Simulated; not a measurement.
# Simulated STM of Pb(100)-(2x1) missing row, part 2 of 2

Aim: Tersoff-Hamann images and vacuum spectra of Pb(100)-(2x1) missing row.

Plane-wave DFT, PBE, built-in PAW (the session's first sound run).

So far. Step 2 (Relaxing the slab): The work function of the upper face is 4.01 eV.

**3. Band densities for the images (continued)**

Band density in the ca plane at fractional y = 0.500, with atoms of Pb within 0.2 Å of it.

Ten steps, logarithmic in the rise over the least value, from '0' (0.000 Å⁻³) to '9' (0.051 Å⁻³), each cell a mean:
```
01123567788887766666788888888888776543210000
01134568888888776666789887788888776542110000
01234678887789876667899876688887765432100000
01235689889879887667899899678877665432100000
01235789899979987667899999778776554321000000
01235689889879887666899888787765543211000000
01234678887789877666789987877654432110000000
01234578888888877655678888876543321100000000
01134567888888776655556777766543211000000000
01124567888887776665555677765543211000000000
01234567888888776655567788776543221100000000
01234678988888877656789988876654322110000000
01235689878789887666899877787665432210000000
01235789899979887667899899778766543321000000
01235689899979887667899999678877654321100000
01235689888789877667899887688887765432100000
01234678888888876667899876788888776532110000
01124567888888776666788888888888776543110000
01123466778877766666778888888888776543210000
```
Columns run along c (16.0 Å, from fractional 0.20 to 0.86 of the cell), rows up along a (7.0 Å). Atoms in or near the plane, at fractional coordinates: Pb at (0.35, 0.25), Pb at (0.35, 0.75), Pb at (0.56, 0.24), Pb at (0.56, 0.76).

Band density in the ca plane at fractional y = 0.500, with atoms of Pb within 0.2 Å of it.

Ten steps, logarithmic in the rise over the least value, from '0' (0.00 × 1e-2 Å⁻³) to '9' (9.30 × 1e-2 Å⁻³), each cell a mean:
```
00123567888888877777888888888888876532100000
00124578899888877777888888888888776432100000
01134678988788877667898777888887765432100000
01234689889878877667898899788877654321000000
01235689899968877667898999788766543211000000
01234689889878877667899898888765432210000000
01134678987788877667789988887654322100000000
00124578899888877776788999876543211000000000
00123567888888877776677888776532211000000000
00123567888888877776677888776432210000000000
00123567889888877776778888876543211000000000
00134578988888877767789999887643321100000000
01134689888778877667899888887654332110000000
01235689899968877667898999788765443211000000
01235689899968877667898999788776554321000000
01134689988788877667898788788877665421100000
00124578998888877777889877888888765432100000
00123567889888877777888888888888876532100000
00123467888888877777788888888888876532100000
```
Columns run along c (16.0 Å, from fractional 0.20 to 0.86 of the cell), rows up along a (7.0 Å). Atoms in or near the plane, at fractional coordinates: Pb at (0.35, 0.25), Pb at (0.35, 0.75), Pb at (0.56, 0.24), Pb at (0.56, 0.76).

By hand: a state at energy E under a flat barrier decays with κ = 0.512 √(barrier in eV) Å⁻¹. For the window at +0.3 V the mean barrier is 4.01 − (+0.15) = 3.86 eV, so κ = 1.01 Å⁻¹ for states at the zone centre; the fit gives 1.00 Å⁻¹. The two agree.

Over the biases and setpoints the corrugation runs from 1.2 to 1.6 Å.

**4. A changed input**

A run with a changed input: it repeats the earlier run that gave the images with kpoints.mp_grid.grid from [10, 18, 1] to [2, 4, 1]; its output block differs too.

input.yaml reads:

```yaml
crystal:
  lattice:
    - [7.0003571337, 0.0, 0.0]
    - [0.0, 3.5001785669, 0.0]
    - [0.0, 0.0, 24.425]
  atoms:
    - { symbol: Pb, position: [0.25, 0.5, 0.3480040942] }
    - { symbol: Pb, position: [0.75, 0.5, 0.3480040942] }
    - { symbol: Pb, position: [0.0, 0.0, 0.4493346981] }
    - { symbol: Pb, position: [0.5, 0.0, 0.4493346981] }
    - { symbol: Pb, position: [0.2429275024, 0.5, 0.5590205372] }
    - { symbol: Pb, position: [0.7570724976, 0.5, 0.5590205372] }
    - { symbol: Pb, position: [0.0, 0.0, 0.6513453808] }
kpoints:
  mp_grid: { grid: [2, 4, 1] }
hamiltonian:
  xc: pbe
scf:
  occupations: { method: fermi_dirac, width: 0.05 }
  convergence: { dr2_threshold: 1.0e-09 }
  n_extra_bands: 17
efield:
  axis: 3
  dipole_correction: true
  ramp_position: 0.97
  ramp_width: 0.06
output:
  band_densities: [{ e_range: [-1.0, 0] }, { e_range: [0, 1.0] }]
  write_potential: true
  write_density: true
  volumetric_format: npy
```

Run with:

```
dft run input.yaml --threads 2 --pin off --max-ram 3072MiB --backend cpu --events-out ev --progress --plain --runs-dir out
```

Run time: 22 s. Hardware: 2 threads of Arm Neoverse N1, shared host; peak memory 0.81 GiB; 41 s of CPU time.

```tsv
quantity	this run	earlier run	difference
work function, upper face (eV)	4.073	4.007	0.066
work function, lower face (eV)	3.841	3.867	-0.027
dipole along the normal (e·Å)	-0.03148	-0.01888	-0.013
decay constant at -1 V (Å⁻¹)	1.169	1.128	0.041
decay constant at +1 V (Å⁻¹)	1.000	1.019	-0.019
```

What moves beyond 0.01 in its unit (for the dipole 0.5 % and 5e-5 e·Å): dipole along the normal (-0.0126 e·Å), work function, upper face (+0.0664 eV), decay constant at -1 V (+0.0412 Å⁻¹), work function, lower face (-0.0267 eV) and decay constant at +1 V (-0.0187 Å⁻¹).

The change shows in the results, which are not taken further.

**5. Varying the input**

This step: plane-wave DFT, PBE, built-in PAW; Tersoff-Hamann images, but for the change named below.

Another changed input: it repeats the earlier run that gave the images with hamiltonian.pseudopotentials to kind: paw_fr, magnetization to noncollinear: true, spin_orbit: true, scf.mixing.preconditioner to kerker and basis.ecutwfc to 58.8 Ry; its output block differs too.

Edit input.yaml of step 4 so:

```diff
@@ -14,5 +14,6 @@
 kpoints:
-  mp_grid: { grid: [2, 4, 1] }
+  mp_grid: { grid: [10, 18, 1] }
 hamiltonian:
   xc: pbe
+  pseudopotentials: { kind: paw_fr }
 scf:
@@ -21,2 +22,3 @@
   n_extra_bands: 17
+  mixing: { preconditioner: kerker }
 efield:
@@ -31 +33,6 @@
   volumetric_format: npy
+magnetization:
+  noncollinear: true
+  spin_orbit: true
+basis:
+  ecutwfc: "58.8 Ry"
```

Elapsed: 0.67 s, on 2 threads; peak memory 0.44 GiB.

The input was rejected at the start.

**6. Outcome**

```json
{
  "work function": "4.01 eV",
  "filled states, sample bias -0.3 V, setpoint the mean density at 4 Å": "corrugation 1.4 Å, highest over Pb",
  "filled states, sample bias -1 V, setpoint the mean density at 4 Å": "corrugation 1.3 Å, highest over Pb",
  "filled states, sample bias -2 V, setpoint the mean density at 4 Å": "corrugation 1.3 Å, highest over Pb",
  "empty states, sample bias +0.3 V, setpoint the mean density at 4 Å": "corrugation 1.6 Å, highest over Pb",
  "empty states, sample bias +1 V, setpoint the mean density at 4 Å": "corrugation 1.2 Å, highest over Pb",
  "empty states, sample bias +2 V, setpoint the mean density at 4 Å": "corrugation 1.2 Å, highest over Pb"
}
```

In words: The bright spots lie over Pb in the filled states and over Pb in the empty states, with corrugations from 1.2 to 1.6 Å. Between 3 and 5 Å the density falls as exp(−2κz) with κ from 0.86 to 1.15 Å⁻¹, so the current drops by a factor of 5.6 to 10 per ångström. The Tersoff-Hamann model takes an s-wave tip and leaves out forces between tip and sample. Images nearer than 3 Å are at the edge of what it can describe. The in-plane cell was held at the value typed in, not relaxed. Spin-orbit coupling is left out, which matters for the bands of elements this heavy.

[Logs are printed without paths, hosts, clocks, repeated set-up lines and the standing remarks that a program may print on its own settings, such as how far it seeks lower states.]

[Hosts, paths, dates, database ids (printed as entryN), source tags and the programs' standing remarks are cut or masked in the printed files.]
